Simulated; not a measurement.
# Ta-W stack of (111) layers: lattice stability ahead of a resistivity run

The plan: relax Ta-W stack of (111) layers, check its phonons, and, if the lattice is stable, compute its Eliashberg function and ρ(T).

Calculated with an electronic-structure code; DFT PBEsol, scalar-relativistic, plane waves, PAW.

### Step 1. The starting structure

The cell holds 2 atoms: 1 Ta and 1 W. Cell: a = 2.815 Å, b = 2.815 Å, c = 13.299 Å, α = 90.0°, β = 90.0°, γ = 120.0°. Vacuum lies along c.

### Step 2. Rough relaxation

Large forces or a large pressure at the start call for a first relaxation with loose thresholds.

input.yaml

```yaml
crystal:
  lattice:
    - [2.81524, 0.0, 0.0]
    - [-1.40762, 2.43807, 0.0]
    - [0.0, 0.0, 13.29863]
  atoms:
    - { symbol: Ta, position: [0.0, 0.0, 0.41357632] }
    - { symbol: W, position: [0.33333333, 0.66666667, 0.58642368] }
  periodic: [true, true, false]
kpoints:
  mp_grid: { grid: [9, 9, 1] }
hamiltonian:
  xc: pbesol
scf:
  occupations: { method: gaussian, width: 0.1 }
output:
  forces: true
  stress: true
  eigenvalues: true
relax:
  adjacent_minimum: "off"
  f_tol: 0.05
  max_steps: 80
  cell: { stress_2d_tol: 0.02 }
```

The run is started by

```
$ dft run input.yaml --threads 4 --pin off --max-ram 16384MiB --backend cpu --events-out ev --progress --plain --runs-dir out
```

Numbers of over 12 decimals in the logs are rounded to 6 here.

What it wrote:

```text
Warning: crystal.periodic: the lattice vector that does not repeat stood 0.000° off the slab's normal, 13.299 Å along it as the deck builds it. The run solves the slab on a vector along the normal, 28.397 Å long, with every atom where it was (on the deck's vector they left 11.00 Å outside them, and the widest stretch free of ions among them is 2.30 Å). A fractional position that the run reports is one of the run's ce [...]
The last accepted step is kept in <dir> (removed where the run ends without a failure and the disk answers)
crystal.periodic: the lattice vector that does not repeat stood 0.000° off the slab's normal, 13.299 Å along it as the deck builds it. The run solves the slab on a vector along the normal, 28.397 Å long, with every atom where it was (on the deck's vector they left 11.00 Å outside them, and the widest stretch free of ions among them is 2.30 Å). A fractional position that the run reports is one of the run's cell, which [...]
Engine: dft, aarch64-unknown-linux-gnu
Pseudopotentials: kind: paw
Pseudopotential: Ta, paw, valence charge 13, recommended cutoff 420 eV (normal), Ta.paw
Pseudopotential: W, paw, valence charge 14, recommended cutoff 420 eV (normal), W.paw
Functional definition: PBEsol
  exchange = pbesol_x
  correlation = pbesol_c
Crystal: 2 atoms, lattice volume = 194.912 Å³
Basis set: ecut = 420 eV, 3875 PW (Γ), exchange–correlation on 40×40×384 points (8 copies of the dense FFT grid, shifted against one another)
Bands: 18, of which v1, the nominal top of the filled ones, is band 14 counted from 1 (13 counted from 0)
Symmetry: 6 space group operations
Space group: P3m1 (ITA 156), of the structure as read, at distance tolerance 5.8e-5 Å
k-points: 12 of 81 (time reversal used)
Non-local potential: Ta, projectors of the file, l = 0: 3, l = 1: 2, l = 2: 2, l = 3: 1
Non-local potential: W, projectors of the file, l = 0: 3, l = 1: 2, l = 2: 2, l = 3: 1
PAW form: soft (Blöchl's): semilocal exchange-correlation on the pseudo side does not see the compensation charge
PAW frozen core: Ta, regenerated for the run's functional, and the local potential with it (the file was generated under x = pbe(κ = 0.804, μ = 0.219515), c = pbe(β = 0.066725))
PAW frozen core: W, regenerated for the run's functional, and the local potential with it (the file was generated under x = pbe(κ = 0.804, μ = 0.219515), c = pbe(β = 0.066725))
PAW one-centre angular grid: Ta, 590 points (default); XC on 64 Gauss nodes
PAW one-centre angular grid: W, 590 points (default); XC on 64 Gauss nodes
Initial density: superposition of atomic densities (neutral atoms: chi_scale 0, normalization atom), corrected by the library's trained network
Initial wavefunctions: pseudopotential atomic-orbital guess
Functional: x = pbesol(κ = 0.804, μ = 0.123457), c = pbesol(β = 0.046)
SCF iter   1: F=—  HF=-20059.928004 eV  |F-HF|=—  |Δ(HF+E_count)|=         —  Δρ=6.50e-3  dr2=6.91e-1  ethr=1.77e-3  ⟨swp⟩=11.6  Hψ=1771  notcnv=0
preconditioner: auto → LDOS  [metal: Δε(μ)=0.096 eV  Ē_g=4.480 eV  σ=0.100 eV  W_gap=0.50  n_scr=16 (ndim 8)  ℏωp=8.8 eV  f_vac=0.750  D(μ)=2.65/eV (n_scr^D=14)  β→1.0]
SCF iter   2: F=—  HF=-20059.909369 eV  |F-HF|=—  |Δ(HF+E_count)|=   1.86e-2  Δρ=2.19e-3  dr2=8.27e-2  ethr=1.77e-3  ⟨swp⟩=2.2  Hψ=368  notcnv=0  defer=3
SCF iter   3: F=—  HF=-20059.904932 eV  |F-HF|=—  |Δ(HF+E_count)|=   4.44e-3  Δρ=5.25e-4  dr2=1.75e-3  ethr=3.06e-4  ⟨swp⟩=2.9  Hψ=338  notcnv=0  defer=3
SCF iter   4: F=—  HF=-20059.905233 eV  |F-HF|=—  |Δ(HF+E_count)|=   3.01e-4  Δρ=1.51e-4  dr2=1.46e-4  ethr=6.49e-6  ⟨swp⟩=3.8  Hψ=440  notcnv=0  defer=3
SCF iter   5: F=—  HF=-20059.905279 eV  |F-HF|=—  |Δ(HF+E_count)|=   4.54e-5  Δρ=7.86e-5  dr2=6.26e-5  ethr=5.42e-7  ⟨swp⟩=4.1  Hψ=479  notcnv=0  defer=3
SCF iter   6: F=—  HF=-20059.905380 eV  |F-HF|=—  |Δ(HF+E_count)|=   1.01e-4  Δρ=3.44e-5  dr2=6.63e-6  ethr=2.32e-7  ⟨swp⟩=3.2  Hψ=391  notcnv=0  defer=3
SCF iter   7: F=—  HF=-20059.905381 eV  |F-HF|=—  |Δ(HF+E_count)|=   1.57e-6  Δρ=9.93e-6  dr2=7.64e-7  ethr=2.46e-8  ⟨swp⟩=3.4  Hψ=404  notcnv=0  defer=3
SCF iter   8: F=-20059.905382 eV  HF=-20059.905382 eV  |F-HF|=8.96e-8  |Δ(HF+E_count)|=   4.63e-7  Δρ=3.62e-6  dr2=4.85e-8  ethr=3.70e-10  ⟨swp⟩=14.8  Hψ=1545  notcnv=0
SCF 1 converged in 8 iterations: F = -20059.905382 eV  dr2 = 4.85e-8
  greatest PAW one-centre occupation: 1.000 electrons in one spin orbital (limit 2), on the Ta atom at site 0 (counted from 0), in its partial waves of l = 0
relax step   1: F+E_penalty+E_count = -20059.90538199 eV  Δ(F+E_penalty+E_count) = +0.000e0 eV  max|allowed force component| = 1.349e0 eV/Å  Δτ_max = 0.0000 Å  P = -7.310 N/m  Ω = 194.912 Å³  fix = [c, alpha, beta]  reactions: c +0.000 N/m  (8 SCF iters, dr2 threshold 1.00e-7 eV, accepted)
Crystal: 2 atoms, lattice volume = 184.660 Å³
Basis set: ecut = 420 eV, 3617 PW (Γ), exchange–correlation on 40×40×384 points (8 copies of the dense FFT grid, shifted against one another)
Initial density: handed on by an earlier stage of this run
Initial wavefunctions: those handed on with the density
SCF iter   1: F=—  HF=-20060.181154 eV  |F-HF|=—  |Δ(HF+E_count)|=         —  Δρ=1.22e-2  dr2=1.87e0  ethr=3.10e-3  ⟨swp⟩=11.7  Hψ=1724  notcnv=0
preconditioner: auto → LDOS  [metal: Δε(μ)=0.051 eV  Ē_g=4.368 eV  σ=0.100 eV  W_gap=0.28  n_scr=16 (ndim 8)  ℏωp=9.1 eV  f_vac=0.729  D(μ)=2.05/eV (n_scr^D=12)  β→1.0]
SCF iter   2: F=—  HF=-20060.107499 eV  |F-HF|=—  |Δ(HF+E_count)|=   7.37e-2  Δρ=1.14e-2  dr2=2.36e0  ethr=3.10e-3  ⟨swp⟩=5.3  Hψ=712  notcnv=0  defer=6
SCF iter   3: F=—  HF=-20059.927249 eV  |F-HF|=—  |Δ(HF+E_count)|=   1.80e-1  Δρ=1.80e-3  dr2=7.89e-3  ethr=3.10e-3  ⟨swp⟩=3.6  Hψ=469  notcnv=0  defer=5
SCF iter   4: F=—  HF=-20059.929310 eV  |F-HF|=—  |Δ(HF+E_count)|=   2.06e-3  Δρ=8.29e-4  dr2=5.00e-3  ethr=2.92e-5  ⟨swp⟩=4.2  Hψ=614  notcnv=0  defer=6
SCF iter   5: F=—  HF=-20059.929149 eV  |F-HF|=—  |Δ(HF+E_count)|=   1.61e-4  Δρ=2.74e-4  dr2=4.49e-4  ethr=1.85e-5  ⟨swp⟩=2.2  Hψ=288  notcnv=0  defer=5
SCF iter   6: F=—  HF=-20059.929138 eV  |F-HF|=—  |Δ(HF+E_count)|=   1.12e-5  Δρ=1.24e-4  dr2=7.15e-5  ethr=1.66e-6  ⟨swp⟩=3.3  Hψ=459  notcnv=0  defer=5
SCF iter   7: F=—  HF=-20059.929230 eV  |F-HF|=—  |Δ(HF+E_count)|=   9.22e-5  Δρ=5.10e-5  dr2=2.47e-5  ethr=2.65e-7  ⟨swp⟩=3.4  Hψ=440  notcnv=0  defer=5
SCF iter   8: F=—  HF=-20059.929231 eV  |F-HF|=—  |Δ(HF+E_count)|=   1.21e-6  Δρ=1.92e-5  dr2=5.14e-6  ethr=9.15e-8  ⟨swp⟩=2.3  Hψ=294  notcnv=0  defer=5
[...]
SCF iter   2: F=—  HF=-20060.212030 eV  |F-HF|=—  |Δ(HF+E_count)|=   2.74e-2  Δρ=7.16e-3  dr2=5.48e-1  ethr=1.32e-3  ⟨swp⟩=5.1  Hψ=630  notcnv=0
SCF iter   3: F=—  HF=-20060.131339 eV  |F-HF|=—  |Δ(HF+E_count)|=   8.07e-2  Δρ=2.20e-3  dr2=3.51e-2  ethr=1.32e-3  ⟨swp⟩=3.2  Hψ=491  notcnv=0  defer=1
SCF iter   4: F=—  HF=-20060.127008 eV  |F-HF|=—  |Δ(HF+E_count)|=   4.33e-3  Δρ=5.62e-4  dr2=1.00e-3  ethr=1.30e-4  ⟨swp⟩=3.8  Hψ=517  notcnv=0  defer=3
SCF iter   5: F=—  HF=-20060.126873 eV  |F-HF|=—  |Δ(HF+E_count)|=   1.36e-4  Δρ=1.65e-4  dr2=6.39e-5  ethr=3.70e-6  ⟨swp⟩=3.9  Hψ=457  notcnv=0  defer=3
SCF iter   6: F=—  HF=-20060.127011 eV  |F-HF|=—  |Δ(HF+E_count)|=   1.39e-4  Δρ=7.72e-5  dr2=2.95e-5  ethr=2.37e-7  ⟨swp⟩=3.8  Hψ=531  notcnv=0  defer=3
SCF iter   7: F=—  HF=-20060.127008 eV  |F-HF|=—  |Δ(HF+E_count)|=   3.20e-6  Δρ=2.04e-5  dr2=3.64e-6  ethr=1.09e-7  ⟨swp⟩=3.3  Hψ=410  notcnv=0  defer=3
SCF iter   8: F=—  HF=-20060.127010 eV  |F-HF|=—  |Δ(HF+E_count)|=   1.60e-6  Δρ=1.26e-5  dr2=9.71e-7  ethr=1.35e-8  ⟨swp⟩=3.1  Hψ=365  notcnv=0  defer=3
SCF iter   9: F=-20060.127010 eV  HF=-20060.127010 eV  |F-HF|=2.23e-8  |Δ(HF+E_count)|=   5.25e-9  Δρ=4.04e-6  dr2=6.77e-8  ethr=7.41e-10  ⟨swp⟩=13.6  Hψ=1604  notcnv=0
SCF 3 converged in 9 iterations: F = -20060.127010 eV  dr2 = 6.77e-8
relax step   3: F+E_penalty+E_count = -20060.12700957 eV  Δ(F+E_penalty+E_count) = -1.978e-1 eV  max|allowed force component| = 3.490e-1 eV/Å  Δτ_max = 0.0927 Å  P = +1.274 N/m  Ω = 181.117 Å³  energy of the carried Pulay correction = +7.601e-4 eV  fix = [c, alpha, beta]  reactions: c +0.000 N/m  (9 SCF iters, dr2 threshold 2.00e-7 eV, accepted)
[...]
relax step   4: F+E_penalty+E_count = -20060.13287152 eV  Δ(F+E_penalty+E_count) = -5.862e-3 eV  max|allowed force component| = 2.681e-1 eV/Å  Δτ_max = 0.0366 Å  P = -0.539 N/m  Ω = 183.609 Å³  energy of the carried Pulay correction = +6.187e-4 eV  fix = [c, alpha, beta]  reactions: c -0.000 N/m  (8 SCF iters, dr2 threshold 2.00e-7 eV, accepted)
[...]
relax step   5: F+E_penalty+E_count = -20060.13720798 eV  Δ(F+E_penalty+E_count) = -4.336e-3 eV  max|allowed force component| = 1.792e-3 eV/Å  Δτ_max = 0.0146 Å  P = +0.077 N/m  Ω = 182.712 Å³  energy of the carried Pulay correction = +6.694e-4 eV  fix = [c, alpha, beta]  reactions: c +0.000 N/m  (7 SCF iters, dr2 threshold 2.00e-7 eV, accepted)
[...]
relax step   6: F+E_penalty+E_count = -20060.13721071 eV  Δ(F+E_penalty+E_count) = -2.724e-6 eV  max|allowed force component| = 1.072e-4 eV/Å  Δτ_max = 0.0002 Å  P = +0.004 N/m  Ω = 182.784 Å³  energy of the carried Pulay correction = +6.653e-4 eV  fix = [c, alpha, beta]  reactions: c +0.000 N/m  (5 SCF iters, dr2 threshold 9.70e-9 eV, accepted)
Initial wavefunctions: pseudopotential atomic-orbital guess (no wavefunctions were taken with the density)
iter 1 solved again at ethr=6.92e-6 eV; its pass at ethr=3.10e-3 eV (dr2=1.87e-3 eV) is discarded
SCF iter   1: F=—  HF=-20060.136658 eV  |F-HF|=—  |Δ(HF+E_count)|=         —  Δρ=5.01e-5  dr2=5.98e-7  ethr=6.92e-6  ⟨swp⟩=5.2  Hψ=2595  notcnv=0
eigensolver tolerance schedule: the retry pair's looser diagonalisation over-reported the residual by 3121.42 of it (diagonalisation noise at an unbounded share of the residual, at the tolerance the schedule requests for it); recorded, not acted on — ethr = c·dr2/N_el stays at c = 1.0e-1
preconditioner: auto → LDOS  [metal: Δε(μ)=0.039 eV  Ē_g=4.674 eV  σ=0.100 eV  W_gap=0.22  n_scr=16 (ndim 8)  ℏωp=9.1 eV  f_vac=0.740  D(μ)=1.99/eV (n_scr^D=12)  β→1.0]
SCF iter   2: F=—  HF=-20060.136660 eV  |F-HF|=—  |Δ(HF+E_count)|=   2.03e-6  Δρ=5.86e-6  dr2=8.79e-8  ethr=2.22e-9  ⟨swp⟩=6.3  Hψ=789  notcnv=0
SCF iter   3: F=—  HF=-20060.136660 eV  |F-HF|=—  |Δ(HF+E_count)|=   1.85e-8  Δρ=2.63e-6  dr2=4.12e-8  ethr=3.26e-10  ⟨swp⟩=3.2  Hψ=472  notcnv=0
SCF iter   4: F=—  HF=-20060.136660 eV  |F-HF|=—  |Δ(HF+E_count)|=   8.85e-9  Δρ=1.05e-6  dr2=2.99e-9  ethr=1.53e-10  ⟨swp⟩=3.5  Hψ=402  notcnv=0
SCF iter   5: F=—  HF=-20060.136660 eV  |F-HF|=—  |Δ(HF+E_count)|=   2.22e-9  Δρ=3.01e-7  dr2=4.72e-10  ethr=1.11e-11  ⟨swp⟩=4.0  Hψ=505  notcnv=0
SCF iter   6: F=—  HF=-20060.136660 eV  |F-HF|=—  |Δ(HF+E_count)|=   1.58e-9  Δρ=7.27e-8  dr2=5.47e-11  ethr=1.75e-12  ⟨swp⟩=3.6  Hψ=435  notcnv=0
SCF iter   7: F=—  HF=-20060.136660 eV  |F-HF|=—  |Δ(HF+E_count)|=  4.37e-10  Δρ=2.28e-8  dr2=5.21e-12  ethr=1.00e-12  ⟨swp⟩=1.8  Hψ=272  notcnv=0
SCF iter   8: F=-20060.136660 eV  HF=-20060.136660 eV  |F-HF|=4.00e-11  |Δ(HF+E_count)|=  3.64e-11  Δρ=7.34e-9  dr2=1.02e-12  ethr=1.00e-12  ⟨swp⟩=17.2  Hψ=1887  notcnv=0
SCF 7 converged in 8 iterations: F = -20060.136660 eV  dr2 = 1.02e-12
relax step   7: F+E_penalty+E_count = -20060.13665955 eV  Δ(F+E_penalty+E_count) = +5.512e-4 eV  max|allowed force component| = 2.291e-6 eV/Å  Δτ_max = 0.0000 Å  P = -0.004 N/m  Ω = 182.784 Å³  fix = [c, alpha, beta]  reactions: c -0.000 N/m  stress off target by 3.95e-3 N/m on what of the cell is left free  SCF on the basis re-selected at this cell (its energy is not comparable with the rows above)  (8 SCF iters)
basis re-selected at this cell: Δ(F+E_penalty+E_count) = +5.512e-4 eV, ΔP = -0.008 N/m vs the last step (what re-selecting the basis moved, of the pressure what is left beyond the Pulay correction that the steps carried, after the strain that the cell walked since its last selection, with what the two solves' SCF thresholds leave and, on support functions, any second-order correction that the steps lacked; it is no m [...]
SCF converged after 8 iterations
Free energy (F): -20060.136660 eV
Harris-Foulkes:  -20060.136660 eV  (|F-HF|=4.00e-11)
Internal energy: -20060.126698 eV  (E = F + TS)
E sigma→0 (E₀):  -20060.131679 eV
Entropy (-TS):   -0.009961 eV (-4.981 meV/atom)
Fermi energy:    -5.213870 eV
--- Per-component energies (eV) ---
  E_band       = -880.382924
  E_kinetic    = 814.652542
  E_local      = -58386.544602  (includes V_loc(G=0)·N_el)
  E_nonlocal   = 23.805796
  E_hartree    = 28674.832201
  E_xc         = -479.794447
  E_vxc        = -439.340687  (∫ρ·V_xc dr)
  E_paw        = -16709.096337  (= ΣΔE_a)
  E_vpaw       = -242.620443  (= ΣTr[D̂ρ^β])
  E_aug_tail   = 0.000089  (compensation charges beyond the density's cutoff)
  E_ewald      = 26001.582620
  E_core_change = 0.435439  (= ΣΔE_core)
  E_smearing   = -0.009961  (= −TS)
  E_closure    = -0.000000  (closes the sum)
  Σ components = -20060.136660   (vs F -20060.136660, Δ=0.00e0)
--- Forces (eV/Å), atoms counted from 1 ---
  atom   1  Ta     0.00000000     0.00000000     0.00000240
  atom   2  W      0.00000000    -0.00000000    -0.00000218
  max |Σ_I F_I| component: 2.24e-7 eV/Å
--- 2D stress c σ (N/m, compression-positive) ---
       -0.003952       0.000000       0.000000
        0.000000      -0.003952       0.000000
        0.000000       0.000000      -0.000000
  P = ½ c Tr σ = -0.0040 N/m
--- Band table (eV; the first three rows and the last of 12) ---
  k-point 0: bands = [... 10 lower, -6.9844, -6.0415, -5.3484, -5.3484, -4.9322, -4.4195, -4.4195, -1.8262]
  k-point 1: bands = [... 10 lower, -6.8282, -6.2064, -5.8360, -5.2330, -4.8467, -4.8128, -3.9085, -2.1236]
  k-point 2: bands = [... 10 lower, -7.2699, -6.5015, -6.4413, -5.6771, -4.6452, -3.5128, -2.9893, -2.3934]
  k-point 11: bands = [... 10 lower, -7.3306, -6.1492, -6.1311, -5.4309, -5.3909, -3.4247, -2.0247, -1.3930]
--- Relaxed structure (6 steps of the walk, 6 accepted, 1 SCFs on fresh bases) ---
  F+E_penalty+E_count = -20060.13665955 eV   max|allowed force component| = 2.291e-6 eV/Å   (the final SCF, on the basis selected at the relaxed cell)
  cell:  # Å, volume = 182.7835 Å³
    - [2.726245, -6.586955912551925e-18, 0]
    - [-1.363123, 2.360998, 0]
    - [0, 0, 28.397266]
  atoms:
    - { symbol: Ta, position: [-1.850371700815423e-17, -9.251858607474695e-18, 0.190749] }
    - { symbol: W, position: [0.333333, 0.666667, 0.277558] }
```

Wall time 12 s (4 threads of Arm Neoverse V1, shared host); peak memory 0.47 GiB.

The steps of the relaxation:

```csv
step,energy less that of the first step (eV),largest force component (eV/Å),volume (Å³)
1,0.0000,1.3491,194.91
2,-0.0238,1.5095,184.66
3,-0.2216,0.3490,181.12
4,-0.2275,0.2681,183.61
5,-0.2318,0.0018,182.71
6,-0.2318,0.0001,182.78
7*,-0.2313,0.0000,182.78
```

Relaxation steps marked * repeat the geometry before them on a plane-wave basis chosen anew for their cell, so energy and pressure can jump there.

Forces are held to the 6 operations that the run works with; a distortion that breaks them can't arise in this run.

```csv
cell as run,before,after,change
a (Å),2.815,2.726,-3.2 %
b (Å),2.815,2.726,-3.2 %
```

The atoms that moved most (Å, along periodic axes as changes of fractional coordinates times the final cell, across vacuum about the mean position):

```csv
atom,dx,dy,dz,length
Ta1,0.000,0.000,-0.083,0.083
W2,0.000,0.000,0.083,0.083
```

Final coordinates:

```xyz
2
Lattice="2.7262 0.0000 0.0000 -1.3631 2.3610 0.0000 0.0000 0.0000 28.3973" Properties=species:S:1:pos:R:3
Ta    0.0000    0.0000    5.4168
W     0.0000    1.5740    7.8819
```

This step gave:

```yaml
metallic_on_mesh: yes
gap_on_the_k_mesh: 0 eV
```

### Step 3. Relaxing cell and atoms

The structure is brought to rest under this functional.

input.yaml, the sections that differ from step 2:

```yaml
crystal:
  lattice:
    - [2.7262453342, 0.0, 0.0]
    - [-1.3631226671, 2.3609977164, 0.0]
    - [0.0, 0.0, 28.3972661742]
  atoms:
    - { symbol: Ta, position: [0.0, 0.0, 0.1907490874] }
    - { symbol: W, position: [0.3333333333, 0.6666666667, 0.2775576122] }
  periodic: [true, true, false]
kpoints:
  mp_grid: { grid: [12, 12, 1] }
relax:
  adjacent_minimum: "off"
  f_tol: 0.005
  max_steps: 80
  cell: { stress_2d_tol: 0.02 }
# hamiltonian, scf, output: as in step 2
```

What it wrote:

```text
[the first part of the log is left out]
  E_xc         = -479.813703
  E_vxc        = -439.371226  (∫ρ·V_xc dr)
  E_paw        = -16709.124281  (= ΣΔE_a)
  E_vpaw       = -242.643417  (= ΣTr[D̂ρ^β])
  E_aug_tail   = 0.000090  (compensation charges beyond the density's cutoff)
  E_ewald      = 25975.398795
  E_core_change = 0.435439  (= ΣΔE_core)
  E_smearing   = -0.008964  (= −TS)
  E_closure    = 0.000000  (closes the sum)
  Σ components = -20060.142468   (vs F -20060.142468, Δ=0.00e0)
--- Forces (eV/Å), atoms counted from 1 ---
[...]
0.005078       0.000000       0.000000
        0.000000       0.005078      -0.000000
        0.000000      -0.000000       0.000000
  P = ½ c Tr σ = 0.0051 N/m
--- Band table (eV; the first three rows and the last of 19) ---
[...]
--- Relaxed structure (4 steps of the walk, 3 accepted, 1 SCFs on fresh bases) ---
[...]
cell:  # Å, volume = 183.2136 Å³
    - [2.729451, 0.0, 0]
    - [-1.364725, 2.363774, 0]
    - [0, 0, 28.3972661742]
  atoms:
    - { symbol: Ta, position: [0, -2.7755575615628914e-17, 0.191024] }
    - { symbol: W, position: [0.333333, 0.666667, 0.277283] }
```

Wall time 12 s (4 threads); peak memory 0.48 GiB; 45 s of CPU time.

Step by step:

```csv
step,energy less that of the first step (eV),largest force component (eV/Å),volume (Å³)
1,0.0000,0.1364,182.78
2,0.0348,0.9049,183.65
3,-0.0011,0.0204,183.40
4,-0.0012,0.0011,183.21
5,-0.0012,0.0011,183.21
```

The log counts 1 steps on a newly chosen plane-wave basis, not all of them marked here; energy and pressure can jump at such steps. Relaxation step 2 was tried and not accepted.

```csv
cell as run,before,after,change
a (Å),2.726,2.729,+0.1 %
b (Å),2.726,2.729,+0.1 %
```

Final coordinates:

```
Ta W
1.0
     2.72945    0.00000    0.00000
    -1.36473    2.36377    0.00000
     0.00000    0.00000   28.39727
Ta W
1 1
Direct
  0.00000 0.00000 0.19102
  0.33333 0.66667 0.27728
```

The relaxation ends with a largest force component of 0.0011 eV/Å.

[end of part 1 of 3]

[Logs are printed without paths, hosts, clocks, repeated set-up lines and the standing remarks that a program may print on its own settings, such as how far it seeks lower states.]

[Hosts, paths, dates, database ids (printed as entryN), source tags and the programs' standing remarks are cut or masked in the printed files.]
